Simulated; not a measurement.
**Gap series from Cu(111) / 4.75 Å vacuum / Cu(111)**

The current across several gaps between the same faces, first Cu(111) / 4.75 Å vacuum / Cu(111).

Main program and level: unnamed code; plane-wave DFT, PBEsol, PAW files; density and current solved under bias between two reservoirs (Landauer), atoms on ideal sites; PAW set soft_1.

## Step 1: Starting point

The cell holds 24 atoms: 24 Cu. Cell: a = 2.556 Å, b = 2.556 Å, c = 64.666 Å, α = 90.0°, β = 90.0°, γ = 120.0°. It derives from Cu. Regions: left lead, 12 atoms (12 Cu); right lead, 12 atoms (12 Cu). Vacuum lies along c.

## Step 2: The sweep at 4.75 Å

The density is solved on a 9×9 mesh with one point along the slab's normal, since vacuum closes the cell; the transmission takes a finer 20×20 mesh, because tunnelling weighs small parts of the zone. The current is taken at 300 K, and the energy step of 0.036 eV resolves that Fermi function; the density is filled with the wider smearing of 0.1 eV, which the coarser mesh needs. The outer part of each lead acts as a reservoir.

The input, input.yaml:

```yaml
crystal:
  lattice:
    - [2.5561627297, 0.0, 0.0]
    - [-1.2780813649, 2.2137018601, 0.0]
    - [0.0, 0.0, 64.6661588404]
  atoms:
    - { symbol: Cu, position: [0.0, 0.0, 0.1082482728] }
    - { symbol: Cu, position: [0.3333333333, 0.6666666667, 0.1405232395] }
    - { symbol: Cu, position: [0.6666666667, 0.3333333333, 0.1727982063] }
    - { symbol: Cu, position: [0.0, 0.0, 0.2050731731] }
    - { symbol: Cu, position: [0.3333333333, 0.6666666667, 0.2373481399] }
    - { symbol: Cu, position: [0.6666666667, 0.3333333333, 0.2696231067] }
    - { symbol: Cu, position: [0.0, 0.0, 0.3018980735] }
    - { symbol: Cu, position: [0.3333333333, 0.6666666667, 0.3341730403] }
    - { symbol: Cu, position: [0.6666666667, 0.3333333333, 0.3664480071] }
    - { symbol: Cu, position: [0.0, 0.0, 0.3987229739] }
    - { symbol: Cu, position: [0.3333333333, 0.6666666667, 0.4309979407] }
    - { symbol: Cu, position: [0.6666666667, 0.3333333333, 0.4632729075] }
    - { symbol: Cu, position: [0.3333333333, 0.6666666667, 0.5367270925] }
    - { symbol: Cu, position: [0.6666666667, 0.3333333333, 0.5690020593] }
    - { symbol: Cu, position: [0.0, 0.0, 0.6012770261] }
    - { symbol: Cu, position: [0.3333333333, 0.6666666667, 0.6335519929] }
    - { symbol: Cu, position: [0.6666666667, 0.3333333333, 0.6658269597] }
    - { symbol: Cu, position: [0.0, 0.0, 0.6981019265] }
    - { symbol: Cu, position: [0.3333333333, 0.6666666667, 0.7303768933] }
    - { symbol: Cu, position: [0.6666666667, 0.3333333333, 0.7626518601] }
    - { symbol: Cu, position: [0.0, 0.0, 0.7949268269] }
    - { symbol: Cu, position: [0.3333333333, 0.6666666667, 0.8272017937] }
    - { symbol: Cu, position: [0.6666666667, 0.3333333333, 0.8594767605] }
    - { symbol: Cu, position: [0.0, 0.0, 0.8917517272] }
kpoints:
  mp_grid: { grid: [9, 9, 1] }
hamiltonian:
  xc: pbesol
  pseudopotentials: { kind: paw, paw: { folder: soft_1 }, xc_functional: pbe }
scf:
  occupations: { method: fermi_dirac, width: 0.1 }
  max_iter: 80
output:
  current_voltage:
    leads: [[5, 6], [17, 18]]
    bias: [0.6]
    kmesh: [20, 20]
    de: 0.036
    electrode_ends: [11, 12]
  write_potential: true
  write_density: true
  volumetric_format: npy
  elf: true
```

Run with:

```console
$ dft run input.yaml --threads 4 --pin off --max-ram 15360MiB --backend cpu --events-out ev --progress --plain --runs-dir out
```

Numbers of over 12 decimals in the logs are rounded to 6 here.

The program printed:

```text
Engine: dft, aarch64-unknown-linux-gnu
Pseudopotentials: kind: paw
Pseudopotential: Cu, paw, valence charge 19, recommended cutoff 420 eV (normal), soft_1/Cu.paw
Functional definition: PBEsol
  exchange = pbesol_x
  correlation = pbesol_c
Crystal: 24 atoms, lattice volume = 365.919 Å³
Basis set: ecut = 420 eV, 7315 PW (Γ)
Bands: 274, of which v1, the nominal top of the filled ones, is band 228 counted from 1 (227 counted from 0)
Symmetry: 12 space group operations
Space group: P-3m1 (ITA 164), of the structure as read, at distance tolerance 7.2e-5 Å
k-points: 12 of 81
Non-local potential: Cu, projectors of the file, l = 0: 3, l = 1: 2, l = 2: 3, l = 3: 1
PAW form: soft (Blöchl's): semilocal exchange-correlation on the pseudo side does not see the compensation charge
PAW frozen core: Cu, regenerated for the run's functional, and the local potential with it (the file was generated under x = pbe(κ = 0.804, μ = 0.219515), c = pbe(β = 0.066725))
PAW one-centre angular grid: Cu, 590 points (default); XC on 64 Gauss nodes
Initial density: superposition of atomic densities (neutral atoms: chi_scale 0, normalization atom)
Initial wavefunctions: pseudopotential atomic-orbital guess
Functional: x = pbesol(κ = 0.804, μ = 0.123457), c = pbesol(β = 0.046)
SCF iter   1: F=—  HF=-158153.683140 eV  |F-HF|=—  |Δ(HF+E_count)|=         —  Δρ=2.56e-1  dr2=1.43e2  ethr=3.10e-3  ⟨swp⟩=5.2  Hψ=11188  notcnv=0  defer=214
preconditioner: auto → LDOS  [metal: Δε(μ)=0.059 eV  Ē_g=8.906 eV  σ=0.100 eV  W_gap=0.15  n_scr=58 (ndim 8)  ℏωp=31.5 eV  f_vac=0.216  D(μ)=10.69/eV (n_scr^D=46)  β→1.0]
SCF iter   2: F=—  HF=-158325.766396 eV  |F-HF|=—  |Δ(HF+E_count)|=    1.72e2  Δρ=5.30e-1  dr2=5.87e2  ethr=3.10e-3  ⟨swp⟩=4.0  Hψ=10312  notcnv=0  defer=324  recentre
SCF iter   3: F=—  HF=-158129.820272 eV  |F-HF|=—  |Δ(HF+E_count)|=    1.96e2  Δρ=5.67e-2  dr2=8.74e0  ethr=3.10e-3  ⟨swp⟩=4.0  Hψ=8901  notcnv=0  defer=360
SCF iter   4: F=—  HF=-158129.062677 eV  |F-HF|=—  |Δ(HF+E_count)|=   7.58e-1  Δρ=4.53e-2  dr2=5.23e0  ethr=1.92e-3  ⟨swp⟩=2.5  Hψ=5436  notcnv=0  defer=346
SCF iter   5: F=—  HF=-158128.400311 eV  |F-HF|=—  |Δ(HF+E_count)|=   6.62e-1  Δρ=7.12e-3  dr2=1.71e-1  ethr=1.15e-3  ⟨swp⟩=2.0  Hψ=5333  notcnv=0  defer=346
SCF iter   6: F=—  HF=-158128.401651 eV  |F-HF|=—  |Δ(HF+E_count)|=   1.34e-3  Δρ=2.58e-3  dr2=1.95e-2  ethr=3.76e-5  ⟨swp⟩=2.2  Hψ=4985  notcnv=0  defer=346
SCF iter   7: F=—  HF=-158128.401597 eV  |F-HF|=—  |Δ(HF+E_count)|=   5.38e-5  Δρ=1.17e-3  dr2=1.09e-2  ethr=4.28e-6  ⟨swp⟩=2.0  Hψ=4363  notcnv=0  defer=346
SCF iter   8: F=—  HF=-158128.402483 eV  |F-HF|=—  |Δ(HF+E_count)|=   8.86e-4  Δρ=9.07e-4  dr2=1.33e-3  ethr=2.40e-6  ⟨swp⟩=2.2  Hψ=3905  notcnv=0  defer=346
SCF iter   9: F=—  HF=-158128.402453 eV  |F-HF|=—  |Δ(HF+E_count)|=   3.03e-5  Δρ=2.14e-4  dr2=1.10e-4  ethr=2.92e-7  ⟨swp⟩=2.1  Hψ=4443  notcnv=0  defer=346
SCF iter  10: F=—  HF=-158128.402406 eV  |F-HF|=—  |Δ(HF+E_count)|=   4.64e-5  Δρ=4.94e-5  dr2=1.78e-5  ethr=2.41e-8  ⟨swp⟩=2.8  Hψ=5304  notcnv=0  defer=346
SCF iter  11: F=—  HF=-158128.402282 eV  |F-HF|=—  |Δ(HF+E_count)|=   1.24e-4  Δρ=2.71e-5  dr2=2.04e-6  ethr=3.89e-9  ⟨swp⟩=2.3  Hψ=4697  notcnv=0  defer=346
SCF iter  12: F=—  HF=-158128.402283 eV  |F-HF|=—  |Δ(HF+E_count)|=   6.06e-7  Δρ=1.50e-5  dr2=7.11e-7  ethr=4.48e-10  ⟨swp⟩=2.2  Hψ=4628  notcnv=0  defer=346
SCF iter  13: F=—  HF=-158128.402283 eV  |F-HF|=—  |Δ(HF+E_count)|=   3.72e-7  Δρ=5.28e-6  dr2=1.32e-7  ethr=1.56e-10  ⟨swp⟩=2.2  Hψ=4479  notcnv=0  defer=346
SCF iter  14: F=-158128.402283 eV  HF=-158128.402283 eV  |F-HF|=3.20e-9  |Δ(HF+E_count)|=   4.37e-8  Δρ=2.32e-6  dr2=3.61e-8  ethr=2.19e-11  ⟨swp⟩=12.3  Hψ=14447  notcnv=0
SCF 1 converged in 14 iterations: F = -158128.402283 eV  dr2 = 3.61e-8
  greatest PAW one-centre occupation: 1.000 electrons in one spin orbital (limit 2), on the Cu atom at site 12 (counted from 0), in its partial waves of l = 0
bias +0 V, iteration  1: dr2 5.37e-2 eV, mean Fermi level 11.4799 eV
bias +0 V, iteration  2: dr2 7.91e-3 eV, mean Fermi level 11.4776 eV
bias +0 V, iteration  3: dr2 1.11e-3 eV, mean Fermi level 11.4808 eV
bias +0 V, iteration  4: dr2 2.57e-5 eV, mean Fermi level 11.4811 eV
bias +0 V, iteration  5: dr2 3.50e-5 eV, mean Fermi level 11.4818 eV
bias +0 V, iteration  6: dr2 2.37e-6 eV, mean Fermi level 11.4820 eV
bias +0 V, iteration  7: dr2 4.05e-7 eV, mean Fermi level 11.4822 eV
bias +0 V, iteration  8: dr2 1.04e-7 eV, mean Fermi level 11.4823 eV
bias +0 V, iteration  9: dr2 1.27e-8 eV, mean Fermi level 11.4823 eV
bias +0.6 V, iteration  1: dr2 9.36e1 eV, mean Fermi level 11.4666 eV
bias +0.6 V, iteration  2: dr2 2.22e1 eV, mean Fermi level 11.4597 eV
bias +0.6 V, iteration  3: dr2 1.82e0 eV, mean Fermi level 11.4879 eV
bias +0.6 V, iteration  4: dr2 1.30e-1 eV, mean Fermi level 11.4749 eV
bias +0.6 V, iteration  5: dr2 6.47e-3 eV, mean Fermi level 11.4734 eV
bias +0.6 V, iteration  6: dr2 8.15e-4 eV, mean Fermi level 11.4731 eV
bias +0.6 V, iteration  7: dr2 4.93e-5 eV, mean Fermi level 11.4735 eV
bias +0.6 V, iteration  8: dr2 1.33e-5 eV, mean Fermi level 11.4737 eV
bias +0.6 V, iteration  9: dr2 4.92e-6 eV, mean Fermi level 11.4734 eV
bias +0.6 V, iteration 10: dr2 1.32e-6 eV, mean Fermi level 11.4735 eV
bias +0.6 V, iteration 11: dr2 1.68e-7 eV, mean Fermi level 11.4736 eV
bias +0.6 V, iteration 12: dr2 4.61e-8 eV, mean Fermi level 11.4736 eV
transmission: 146 of 1452 steps passed
transmission: 294 of 1452 steps passed
[...]
transmission: 1452 of 1452 steps passed
WARN: The output density's exchange-correlation potential varies sharply where the density is thin. Do not read a vacuum level from v_tot or v_xc, or from such a field of the output density. On a cell that repeats whose density bears no net charge and no dipole along the vacuum's axis use v_es (v_loc + v_h of the components); under efield.dipole_correction with no amplitude use v_es + v_field, which holds any externa [...]
SCF converged after 14 iterations
Free energy (F): -158128.402283 eV
Harris-Foulkes:  -158128.402283 eV  (|F-HF|=3.20e-9)
Internal energy: -158128.200888 eV  (E = F + TS)
E sigma→0 (E₀):  -158128.301586 eV
Entropy (-TS):   -0.201395 eV (-8.391 meV/atom)
Fermi energy:    11.477889 eV
--- Per-component energies (eV) ---
  E_band       = -10985.944702
  E_kinetic    = 6283.933773
  E_local      = -1121882.497653  (includes V_loc(G=0)·N_el)
  E_nonlocal   = 21394.589989
  E_hartree    = 551550.388546
  E_xc         = -1642.723979
  E_vxc        = -2128.935355  (∫ρ·V_xc dr)
  E_paw        = -42687.973006  (= ΣΔE_a)
  E_vpaw       = -17753.835012  (= ΣTr[D̂ρ^β])
  E_aug_tail   = 0.023232  (compensation charges beyond the density's cutoff)
  E_ewald      = 428851.109346
  E_core_change = 4.948864  (= ΣΔE_core)
  E_smearing   = -0.201395  (= −TS)
  E_closure    = -0.000000  (closes the sum)
  Σ components = -158128.402283   (vs F -158128.402283, Δ=0.00e0)
--- Band table (eV; the first three rows and the last of 12) ---
  k-point 0: bands = [... 224 lower, 9.8047, 9.8047, 9.8047, 9.8047, 9.8203, 9.8941, 9.8957, 9.8957, ... 42 higher]
  k-point 1: bands = [... 224 lower, 9.8065, 9.8139, 9.8139, 9.8367, 9.8982, 9.8983, 9.9116, 9.9118, ... 42 higher]
  k-point 2: bands = [... 224 lower, 9.9051, 9.9051, 9.9184, 9.9186, 9.9805, 10.0064, 10.3645, 10.3976, ... 42 higher]
  k-point 11: bands = [... 224 lower, 14.7693, 14.7697, 14.7715, 14.7715, 14.8807, 14.8807, 14.8911, 14.8915, ... 42 higher]
--- Current–voltage curve ---
  leads      : [5, 6] from 7.00 to 29.96 and [17, 18] from 34.71 to 57.67 Å, reservoirs outside 21.61 and 43.06
  electrodes : end at 29.96 and 34.71 Å
  density    : 280 bands, filled at a thermal energy of 1.000e-1 eV; current at 300 K
  bias (V)   current (A)   every other point   every other energy   edges, levels   drop (V)   electrons moved   misfit (meV)   iterations
        +0      0.0000e0            0.0000e0             0.0000e0        0.0000e0     +0.000            0.00e0           42.8   9
      +0.6     1.8032e-6           1.5211e-6            1.8031e-6      3.1302e-13     +0.560           5.26e-3           45.3   12
  At 0 V the conductance is 3.5091e-6 S, 6.2014e13 S/m².
```

It took 4.9 min on 4 threads of Arm Neoverse V2, shared host; peak memory 3.6 GiB.

This step gave:

```
free energy                               : -158128.4023 eV
energy at zero smearing                   : -158128.3016 eV
Fermi energy                              : 11.48 eV
conductance at 0 V                        : 6.20e13 S/m²
conductance at 0 V per cell               : 0.04529 G₀
current at 0.6 V                          : 1.80e-6 A
voltage drop at 0.6 V                     : 0.5595 V
cell area                                 : 5.659 Å²
I/V at the lowest positive bias, per cell : 0.03879 G₀
```

Cell area 5.659 Å². Current through one cell, I against bias:

```csv
bias (V),"current through one cell, I (μA)"
0.000,0
0.600,1.80
```

Curves for up to five of the biases; the window between the two Fermi levels is ±V/2. Table of transmission per spin, zone mean by energy, zero at the mean Fermi level; read off at these points:

```csv
energy (eV),0 V,0.6 V
-0.576,-,0.0314
-0.540,-,0.0320
-0.504,-,0.0324
-0.468,-,0.0322
-0.432,-,0.0313
-0.396,-,0.0321
-0.360,-,0.0329
-0.324,-,0.0336
-0.288,0.0432,0.0339
-0.252,0.0441,0.0320
-0.216,0.0444,0.0329
-0.180,0.0417,0.0339
-0.144,0.0431,0.0349
-0.108,0.0444,0.0360
-0.072,0.0457,0.0371
-0.036,0.0467,0.0382
0.000,0.0462,0.0394
0.036,0.0433,0.0406
0.072,0.0447,0.0418
0.108,0.0463,0.0430
0.144,0.0480,0.0442
0.180,0.0498,0.0450
0.216,0.0516,0.0452
0.252,0.0537,0.0416
0.288,0.0558,0.0387
0.324,-,0.0399
0.360,-,0.0411
0.396,-,0.0424
0.432,-,0.0437
0.468,-,0.0449
0.504,-,0.0458
0.540,-,0.0453
0.576,-,0.0430
```

Table of open channels of the leads at 0 V, zone mean by energy, zero at the Fermi level:

```csv
energy (eV),channels left,channels right
-0.288,0.802,0.802
-0.252,0.802,0.802
-0.216,0.802,0.802
-0.180,0.802,0.802
-0.144,0.802,0.802
-0.108,0.802,0.802
-0.072,0.802,0.802
-0.036,0.802,0.802
0.000,0.802,0.802
0.036,0.787,0.787
0.072,0.787,0.787
0.108,0.787,0.787
0.144,0.787,0.787
0.180,0.787,0.787
0.216,0.787,0.787
0.252,0.787,0.787
0.288,0.787,0.787
```

Table of Hartree potential energy less that at 0 V, planar mean, 0.6 V by z:

z (Å), Hartree potential energy less that at 0 V, planar mean, 0.6 V (eV) and a bar from the least value:
```
        0     -0.011 ###############
        2      0.099 ####################
        4      0.208 ##########################
        6      0.288 ##############################
        8      0.289 ##############################
       10      0.288 ##############################
       12      0.286 ##############################
       14      0.283 ##############################
       16      0.279 #############################
       18      0.278 #############################
       20      0.276 #############################
       22      0.279 #############################
       24      0.277 #############################
       26      0.277 #############################
       28      0.270 #############################
       30      0.274 #############################
       32      0.134 ######################
       34     -0.209 #####
       36     -0.220 ####
       38     -0.243 ###
       40     -0.266 ##
       42     -0.273 ##
       44     -0.284 #
       46     -0.286 #
       48     -0.292 #
       50     -0.299 
       52     -0.303 
       54     -0.303 
       56     -0.305 
       58     -0.305 
       60     -0.262 ##
       62     -0.157 #######
       64     -0.048 #############
```

Electrostatic potential energy in the ca plane at fractional y = 0.000, with atoms of Cu within 0.2 Å of it. With pseudopotentials it is smooth inside the atoms' cores, unlike the true potential.

Ten even steps from '0' (-49 eV) to '9' (16 eV), each cell a mean:
```
99999999999610038999999999997300279999999999
98899998899852369988899988898632589999999999
87689987789987789976789876899877899999999999
86578975579999999865689865799999999999999999
86678986689988899875789866799988999999999999
98889988889864579988899988899744799999999999
99999999999720148999999999998400389999999999
99999999999610038999999999997200179999999999
```
Columns run along c (16.0 Å, from fractional 0.72 to 0.97 of the cell; values clipped at the 3rd and 97th percentile), rows up along a (2.6 Å). Atoms in or near the plane, at fractional coordinates: Cu at (0.79, 0.00), Cu at (0.89, 0.00).

Valence density in the ca plane at fractional y = 0.000, with atoms of Cu within 0.2 Å of it. It is the smooth field of the valence electrons, not physical close to the nuclei.

Values in e/Å³, 5 rows by 16 columns, each cell a mean:
```
 0  0  0  0  8  9  0  0  0  0  2 15  0  0  0  0
 1  0  1  0  1  1  0  1  0  1  0  1  0  0  0  0
 1  0  1  1  0  0  1  1  0  1  0  0  0  0  0  0
 0  0  0  0  2  2  0  0  0  0  1  3  0  0  0  0
 0  0  0  0 15 16  0  0  0  0  4 28  0  0  0  0
```
Columns run along c (16.0 Å, from fractional 0.72 to 0.97 of the cell), rows up along a (2.6 Å). Atoms in or near the plane, at fractional coordinates: Cu at (0.79, 0.00), Cu at (0.89, 0.00).

ELF in the ca plane at fractional y = 0.000, with atoms of Cu within 0.2 Å of it. It is the smooth field of the valence electrons, not physical close to the nuclei.

Ten even steps from '0' (0.00) to '9' (0.69), each cell a mean:
```
33333333333226422333333333332256221110000000
32223322233222222322223222232222222110000000
22222322223322223222223222223222222110000000
22222322222333333222223222223333333210000000
22222322222322233222223222223222232210000000
22223322223222223322223222232222222110000000
33333333333224322333333333332244221110000000
44333333443239722343333333432289221110000000
```
Columns run along c (16.0 Å, from fractional 0.72 to 0.97 of the cell), rows up along a (2.6 Å). Atoms in or near the plane, at fractional coordinates: Cu at (0.79, 0.00), Cu at (0.89, 0.00).

I/V at 0.6 V is 0.03879 G0 per cell.

By hand: at 0.6 V the transmission averages 0.0387 per spin between −V/2 and V/2, so I ≈ G0 T V = 7.748×10⁻⁵ S × 0.0387 × 0.6 V = 1.8e-6 A, against 1.8e-6 A from the program's sum.

## Step 3: Gap of 6.5 Å, plane to plane

The electrodes are moved to 6.5 Å; the physical settings stay.

The cell differs from the one that the last finished run ended in (c 64.666 → 66.416 Å).

The input, input.yaml:

```yaml
crystal:
  lattice:
    - [2.5561627297, 0.0, 0.0]
    - [-1.2780813649, 2.2137018601, 0.0]
    - [0.0, 0.0, 66.4161588404]
  atoms:
    - { symbol: Cu, position: [0.0, 0.0, 0.105396038] }
    - { symbol: Cu, position: [0.3333333333, 0.6666666667, 0.1368205914] }
    - { symbol: Cu, position: [0.6666666667, 0.3333333333, 0.1682451448] }
    - { symbol: Cu, position: [0.0, 0.0, 0.1996696981] }
    - { symbol: Cu, position: [0.3333333333, 0.6666666667, 0.2310942515] }
    - { symbol: Cu, position: [0.6666666667, 0.3333333333, 0.2625188049] }
    - { symbol: Cu, position: [0.0, 0.0, 0.2939433583] }
    - { symbol: Cu, position: [0.3333333333, 0.6666666667, 0.3253679117] }
    - { symbol: Cu, position: [0.6666666667, 0.3333333333, 0.3567924651] }
    - { symbol: Cu, position: [0.0, 0.0, 0.3882170185] }
    - { symbol: Cu, position: [0.3333333333, 0.6666666667, 0.4196415718] }
    - { symbol: Cu, position: [0.6666666667, 0.3333333333, 0.4510661252] }
    - { symbol: Cu, position: [0.3333333333, 0.6666666667, 0.5489338748] }
    - { symbol: Cu, position: [0.6666666667, 0.3333333333, 0.5803584282] }
    - { symbol: Cu, position: [0.0, 0.0, 0.6117829815] }
    - { symbol: Cu, position: [0.3333333333, 0.6666666667, 0.6432075349] }
    - { symbol: Cu, position: [0.6666666667, 0.3333333333, 0.6746320883] }
    - { symbol: Cu, position: [0.0, 0.0, 0.7060566417] }
    - { symbol: Cu, position: [0.3333333333, 0.6666666667, 0.7374811951] }
    - { symbol: Cu, position: [0.6666666667, 0.3333333333, 0.7689057485] }
    - { symbol: Cu, position: [0.0, 0.0, 0.8003303019] }
    - { symbol: Cu, position: [0.3333333333, 0.6666666667, 0.8317548552] }
    - { symbol: Cu, position: [0.6666666667, 0.3333333333, 0.8631794086] }
    - { symbol: Cu, position: [0.0, 0.0, 0.894603962] }
kpoints:
  mp_grid: { grid: [9, 9, 1] }
hamiltonian:
  xc: pbesol
  pseudopotentials: { kind: paw, paw: { folder: soft_1 }, xc_functional: pbe }
scf:
  occupations: { method: fermi_dirac, width: 0.1 }
  max_iter: 80
output:
  current_voltage:
    leads: [[5, 6], [17, 18]]
    bias: [0.6]
    kmesh: [20, 20]
    de: 0.036
    electrode_ends: [11, 12]
  write_potential: true
  write_density: true
  volumetric_format: npy
```

The program printed:

```text
[...]
Crystal: 24 atoms, lattice volume = 375.821 Å³
Basis set: ecut = 420 eV, 7487 PW (Γ)
Bands: 274, of which v1, the nominal top of the filled ones, is band 228 counted from 1 (227 counted from 0)
Symmetry: 12 space group operations
[...]
k-points: 12 of 81
[...]
k-point 2: bands = [... 224 lower, 9.4804, 9.4804, 9.4877, 9.4877, 9.5666, 9.5693, 9.9541, 9.9578, ... 42 higher]
  k-point 11: bands = [... 224 lower, 14.3458, 14.3458, 14.3459, 14.3459, 14.4575, 14.4575, 14.4690, 14.4690, ... 42 higher]
--- Current–voltage curve ---
[...]
electrodes : end at 29.96 and 36.46 Å
  density    : 280 bands, filled at a thermal energy of 1.000e-1 eV; current at 300 K
[...]
At 0 V the conductance is 7.8900e-8 S, 1.3943e12 S/m².
[key lines of the parts left out:]
SCF converged after 14 iterations
Free energy (F): -158128.374520 eV
Fermi energy:    11.057198 eV
```

Wall time 5.2 min (4 threads); peak memory 3.3 GiB; 20 min of CPU time.

Numbers from this step:

```
free energy                               : -158128.3745 eV
energy at zero smearing                   : -158128.2755 eV
Fermi energy                              : 11.06 eV
conductance at 0 V                        : 1.39e12 S/m²
conductance at 0 V per cell               : 0.001018 G₀
current at 0.6 V                          : 4.21e-8 A
voltage drop at 0.6 V                     : 0.5950 V
I/V at the lowest positive bias, per cell : 9.05e-4 G₀
```

[end of part 1 of 2]

[Logs are printed without paths, hosts, clocks, repeated set-up lines and the standing remarks that a program may print on its own settings, such as how far it seeks lower states.]

[Hosts, paths, dates, database ids (printed as entryN), source tags and the programs' standing remarks are cut or masked in the printed files.]
